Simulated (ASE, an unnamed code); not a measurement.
# Na2S(331) slab (63 atoms): geometry optimisation

Wanted: the relaxed structure of Na2S(331) slab (63 atoms) and its electronic structure.

Method: Kohn-Sham DFT, PBE, PAW (set soft_2), plane waves, in the unnamed code.

## Step 1: The starting structure

The cell holds 63 atoms: 21 S and 42 Na. Its edges and angles: a = 13.873 Å, b = 10.341 Å, c = 23.752 Å, α = 90.0°, β = 90.0°, γ = 77.1°. It derives from Na2S (fluorite-type). Antifluorite-type Na2S (a = 6.54 Å), (331) slab of 7 repeat layers, 3 x 1 surface cells, 14 Å of vacuum; atoms within 3.15 Å of the bottom held; not relaxed, displaced by a Gaussian of 0.02 Å. Vacuum lies along c.

Limits known from the start: The Brillouin zone is sampled at Γ only, in a cell whose shortest periodic width is 10 Å.

## Step 2: Single point at the start

A single point comes first, to see the forces before anything moves.

input.yaml

```yaml
crystal:
  lattice:
    - [13.87344, 0.0, 0.0]
    - [2.31224, 10.07882, 0.0]
    - [0.0, 0.0, 23.75246]
  atoms:
    - { symbol: S, position: [0.33636, 0.98552, 0.31084] }
    - { symbol: Na, position: [0.14131, 0.14938, 0.29425] }
    - { symbol: Na, position: [0.1951, 0.83033, 0.32669] }
    - { symbol: S, position: [0.43768, 0.35989, 0.37518] }
    [... 53 atom lines left out ...]
    - { symbol: S, position: [0.52854, 0.82977, 0.62689] }
    - { symbol: Na, position: [0.66868, 0.99294, 0.61098] }
    - { symbol: Na, position: [0.72195, 0.6721, 0.64138] }
    - { symbol: S, position: [0.3005, 0.19962, 0.68904] }
    - { symbol: Na, position: [0.77574, 0.35626, 0.67371] }
    - { symbol: Na, position: [0.495, 0.04089, 0.7049] }
kpoints:
  mp_grid: { grid: [1, 1, 1] }
hamiltonian:
  xc: pbe
scf:
  occupations: { method: fermi_dirac, width: 0.05 }
output:
  forces: true
  populations: true
  dos:
    method: { smearing: { sigma: 0.1 } }
    de: 0.1
    projected: { site_lists: { Na: [Na], S: [S] } }
  eigenvalues: true
```

On the command line:

```bash
$ dft run input.yaml --threads 4 --pin off --max-ram 8192MiB --backend cpu --events-out ev --progress --plain --runs-dir out
```

Elapsed: 27 s, on 4 threads of Arm Neoverse V2, shared host; peak memory 3.1 GiB.

Numbers from this run:

* free energy: -81433.8817 eV
* free energy per atom: -1292.6013 eV/atom
* SCF cycles: 7
* r.m.s. force component: 0.1762 eV/Å
* longest force: 0.6512 eV/Å
* Fermi energy: -0.2296 eV
* gap (highest filled to lowest empty level): 1.817 eV
* spilling of the projection: 0.003989

The r.m.s. force component of 0.18 eV/Å sets the starting point.

Neighbours are counted within 3.27 Å (Na-S).

Length of the force by element and coordination:

```csv
element,coordination,atoms,mean length of the force (eV/Å),spread,least,most
Na,all,42,0.258,0.178,0.0398,0.651
Na,3,18,0.413,0.164,0.137,0.651
Na,4,24,0.142,0.0612,0.0398,0.260
S,all,21,0.270,0.0999,0.0851,0.474
S,6,6,0.179,0.0446,0.0851,0.214
S,7,6,0.323,0.0482,0.262,0.381
S,8,9,0.294,0.112,0.103,0.474
```

## Step 3: Relaxation

The atoms are relaxed in the fixed cell, aiming at the force tolerance of the input.

input.yaml, the sections that differ from step 2:

```yaml
output:
  forces: true
relax:
  f_tol: 0.03
  max_steps: 198
  constraints:
    - { sites: [0, 1, 2, 3, 4, 5, 7, 21, 22, 23, 24, 25, 26, 28, 42, 43, 44, 45, 46, 47, 49], fix: xyz }
# crystal, kpoints, hamiltonian, scf: as in step 2
```

Wall time 53 s (4 threads); peak memory 3.1 GiB.

Relaxation path:

```csv
step,energy less that of the first step (eV),largest force component, free atoms (eV/Å)
1,0.0000,0.6403
2,-0.4662,0.1157
3,-0.5161,0.0387
4,-0.5221,0.0095
```

The atoms that moved most (Å):

```csv
atom,dx,dy,dz,length
Na41,-0.048,-0.314,0.037,0.320
Na20,-0.043,-0.308,0.028,0.312
Na62,-0.031,-0.286,0.031,0.289
Na39,-0.014,0.149,-0.093,0.176
Na18,-0.046,0.119,-0.085,0.153
Na60,-0.017,0.127,-0.074,0.148
S61,-0.014,-0.142,-0.005,0.143
S19,-0.010,-0.134,-0.001,0.135
```

The relaxation changed the energy by -8.29 meV/atom, and atoms moved by 0.098 Å r.m.s., 0.32 Å at most.

## Step 4: Local order after relaxation

Bonds before and after, by the cutoffs listed below:

```csv
pair,bonds before,bonds after,mean before (Å),mean after (Å),spread before (Å),spread after (Å)
Na-S,150,150,2.832,2.826,0.029,0.043
```

Normalised to the volume that the atoms fill. Pair distribution functions g(r), in bins of 0.2 Å:

```csv
r (Å),total,Na-Na,Na-S,S-S
2.70,1.35,0.00,3.04,0.00
2.90,4.84,0.00,10.91,0.00
3.10,0.30,0.68,0.00,0.00
3.30,2.86,6.44,0.00,0.00
3.50,0.00,0.00,0.00,0.00
3.70,0.07,0.16,0.00,0.00
3.90,0.00,0.00,0.00,0.00
4.10,0.00,0.00,0.00,0.00
4.30,0.00,0.00,0.00,0.00
4.50,1.12,1.70,0.00,3.27
4.70,3.46,5.19,0.00,10.41
4.90,0.00,0.00,0.00,0.00
5.10,0.07,0.00,0.17,0.00
5.30,1.11,0.00,2.50,0.00
5.50,3.01,0.50,6.29,0.00
5.70,1.14,2.28,0.28,0.00
5.90,0.06,0.13,0.00,0.00
6.10,0.00,0.00,0.00,0.00
6.30,0.02,0.06,0.00,0.00
6.50,0.82,1.25,0.00,2.35
6.70,0.10,0.10,0.00,0.54
6.90,0.18,0.14,0.28,0.00
7.10,2.05,0.19,4.41,0.00
7.30,1.89,3.93,0.31,0.00
7.50,0.12,0.28,0.00,0.00
7.70,0.02,0.04,0.00,0.00
7.90,0.99,1.55,0.00,2.71
```

Bonds by pair of elements; cutoffs follow the first minimum of g(r), held within bounds set by covalent radii, and pairs that aren't listed don't count as bonded:

```csv
pair A-B,cutoff (Å),bonds,mean length (Å),spread (Å),shortest (Å),B about A,A about B
Na-S,3.27,150,2.83,0.043,2.73,3.57,7.14
```

How many atoms have how many bonded neighbours:

```csv
element,mean,3,4,6,7,8
Na,3.57,18,24,0,0,0
S,7.14,0,0,6,6,9
```

Bond angles (no mean is given where the spread exceeds 20°):

```csv
angle,count,mean (°),spread (°)
Na-S-Na,468,-,-
S-Na-S,198,110,1.4
```

Bond length by coordination (bonds to H left out):

```csv
element,coordination,atoms,mean bond length (Å)
Na,3,18,2.80
Na,4,24,2.84
S,6,6,2.81
S,7,6,2.81
S,8,9,2.84
```

For some of the pairs, g(r) has its first main peak near 3.26 Å (Na-Na), 2.82 Å (Na-S) and 4.63 Å (S-S). Counting bonds as in the table, 57 % of Na atoms have 4 and 43 % of S atoms have 8 bonded neighbours. Bonds at Na atoms with 3 neighbours average 2.80 Å, against 2.84 Å at those with 4.

## Step 5: Single point at the relaxed geometry

One more single point at the end of the walk gives the fuller output and checks the residual forces.

input.yaml

```yaml
crystal:
  lattice:
    - [13.87344, 0.0, 0.0]
    - [2.31224, 10.07882, 0.0]
    - [0.0, 0.0, 23.75246]
  atoms:
    - { symbol: S, position: [0.33636, 0.98552, 0.31084] }
    - { symbol: Na, position: [0.14131, 0.14938, 0.29425] }
    - { symbol: Na, position: [0.1951, 0.83033, 0.32669] }
    - { symbol: S, position: [0.43768, 0.35989, 0.37518] }
    [... 53 atom lines left out ...]
    - { symbol: S, position: [0.52816, 0.82634, 0.62514] }
    - { symbol: Na, position: [0.66785, 0.98843, 0.60922] }
    - { symbol: Na, position: [0.71863, 0.68468, 0.63825] }
    - { symbol: S, position: [0.30187, 0.18549, 0.68885] }
    - { symbol: Na, position: [0.77825, 0.32792, 0.67502] }
    - { symbol: Na, position: [0.49424, 0.03117, 0.70442] }
kpoints:
  mp_grid: { grid: [1, 1, 1] }
hamiltonian:
  xc: pbe
scf:
  occupations: { method: fermi_dirac, width: 0.05 }
output:
  forces: true
  populations: intrinsic
  dos:
    method: { smearing: { sigma: 0.1 } }
    de: 0.1
    projected: { site_lists: { Na: [Na], S: [S] } }
  eigenvalues: true
  write_density: true
  write_potential: true
  volumetric_format: npy
```

Elapsed: 26 s, on 4 threads; peak memory 3.1 GiB.

The program notes that the exchange-correlation potential is rough where the density is thin.

The run gave:

```yaml
free_energy: -81434.4038 eV
free_energy_per_atom: -1292.6096 eV/atom
scf_cycles: 7
r_m_s_force_component: 0.1058 eV/Å
longest_force: 0.583 eV/Å
fermi_energy: -0.2022 eV
spacing_of_highest_filled_and_lowest_empty_level: 1.933 eV
potential_in_mid_vacuum_over_the_fermi_level: 3.167 eV
potential_4p5_a_over_the_upper_face: 3.16 eV
potential_4p5_a_under_the_lower_face: 3.175 eV
```

Neighbours are counted within 3.27 Å (Na-S), the cutoffs taken from the relaxation.

Length of the force by element and coordination:

```csv
element,coordination,atoms,mean length of the force (eV/Å),spread,least,most
Na,all,42,0.112,0.176,4.0e-4,0.583
Na,3,18,0.206,0.223,0.001,0.583
Na,4,24,0.042,0.072,4.0e-4,0.203
S,all,21,0.063,0.099,5.0e-4,0.294
S,6,6,0.0894,0.0907,0.0047,0.210
S,7,6,0.127,0.126,0.0033,0.294
S,8,9,0.0027,0.0012,5.0e-4,0.0046
```

Intrinsic-atomic-orbital charges by element and coordination:

```csv
element,coordination,atoms,mean charge (e),spread,least,most
Na,all,42,0.638,0.0269,0.608,0.685
Na,3,18,0.668,0.0118,0.655,0.685
Na,4,24,0.616,0.006,0.608,0.624
S,all,21,-1.28,0.0171,-1.31,-1.26
S,6,6,-1.30,0.0065,-1.31,-1.29
S,7,6,-1.28,0.003,-1.28,-1.27
S,8,9,-1.26,0.0019,-1.26,-1.26
```

Density of states as counts of states in windows of 1 eV (from the Fermi level), total and the larger projections:

```csv
from (eV),to (eV),total,S p,Na s,S s
-18,-12,0.0,0.0,0.0,0.0
-12,-11,30.1,0.0,3.2,26.7
-11,-10,11.9,0.0,1.0,10.9
-10,-4,0.0,0.0,0.0,0.0
-4,-3,0.3,0.2,0.1,0.0
-3,-2,50.1,40.4,8.6,0.5
-2,-1,73.2,69.4,2.1,0.1
-1,0,2.4,2.4,0.0,0.0
0,1,1.7,0.0,1.3,0.3
1,2,3.4,0.4,2.3,0.3
2,3,20.3,2.3,11.0,1.0
3,4,35.5,2.1,13.1,1.0
```

Between -26 and -18 eV lie 252 more states.

The stored curve holds about 420 of the 504 electrons; the rest, give or take the few that broadening carries across the Fermi level, lie in deeper levels below its range.

The levels nearest the highest filled one (over half full), pooled over k-points and spins:

```csv
level less the highest filled one (eV),occupation
-0.213,2
-0.211,2
-0.138,2
-0.0187,2
-0.0107,2
0,2
1.93,0
2.45,0
3.04,0
3.06,0
3.29,0
3.29,0
```

Planar average of the electrostatic potential energy along the normal, with the Fermi level as zero, after a running mean with a triangular window 4 Å wide at its base:

```csv
height (Å),potential energy (eV)
0.0,3.17
0.7,3.17
1.3,3.17
2.1,3.17
2.7,3.18
3.4,3.17
4.0,3.16
4.8,3.05
5.3,2.65
6.1,1.62
6.7,0.48
7.4,-0.81
8.2,-1.46
8.8,-1.64
9.5,-1.62
10.1,-1.65
10.8,-1.66
11.4,-1.65
12.2,-1.64
12.8,-1.64
13.5,-1.74
14.1,-1.75
14.8,-1.74
15.4,-1.53
16.2,-0.93
16.9,0.24
17.5,1.38
18.3,2.49
18.9,2.97
19.6,3.13
20.2,3.15
20.9,3.16
21.5,3.16
22.3,3.16
22.9,3.17
23.6,3.17
```

Mean intrinsic-atomic-orbital charges: Na +0.64, S -1.28 e. The largest share in the top eV of filled states is S p (97 % of the projected weight), and in the lowest eV of empty states Na s (76 % of the projected weight). The potential stands 4.15 eV above the highest filled level over the upper face and 4.17 eV under the lower one, a reading of the ionisation potential at this level on the run's k-points.

1 further run on a deliberately doubtful input is not shown.

## Step 6: Outcome

```yaml
energy_change_in_the_relaxation: -8.287 meV/atom
r_m_s_displacement: 0.098 Å
largest_displacement: 0.32 Å
free_energy_per_atom: -1292.6096 eV/atom
r_m_s_force_component: 0.1058 eV/Å
spacing_of_highest_filled_and_lowest_empty_level: 1.933 eV
potential_in_mid_vacuum_over_the_fermi_level: 3.167 eV
wall_time_of_the_3_dft_runs: 1.8 min
```

**Reading.** Relaxation lowers the energy by 8.29 meV/atom and moves atoms by 0.098 Å r.m.s.; the r.m.s. force component goes from 0.18 to 0.11 eV/Å, held atoms included, and the gap from 1.82 to 1.93 eV. By the final cutoffs no bond was broken or made. First to last step the energy falls by 0.522 eV; the largest move, 0.32 Å, is that of Na41. The Na-S bonds go from 2.832 Å (spread 0.029) to 2.826 Å (spread 0.043). Counting bonds as in the table, 57 % of Na atoms have 4 and 43 % of S atoms have 8 bonded neighbours. Between filled and empty levels lie 1.93 eV at Γ alone; the mesh holds the band edges only if they fold onto it, so the gap at this level can be narrower or closed, and states at the surface or the caps may set it. The potential stands 4.15 eV above the highest filled level over the upper face and 4.17 eV under the lower one, a reading of the ionisation potential at this level on the run's k-points.

What to keep in mind: 21 atoms were held in place, and force statistics include the forces on them.

[Logs are printed without paths, hosts, clocks, repeated set-up lines and the standing remarks that a program may print on its own settings, such as how far it seeks lower states.]

[Hosts, paths, dates, database ids (printed as entryN), source tags and the programs' standing remarks are cut or masked in the printed files.]
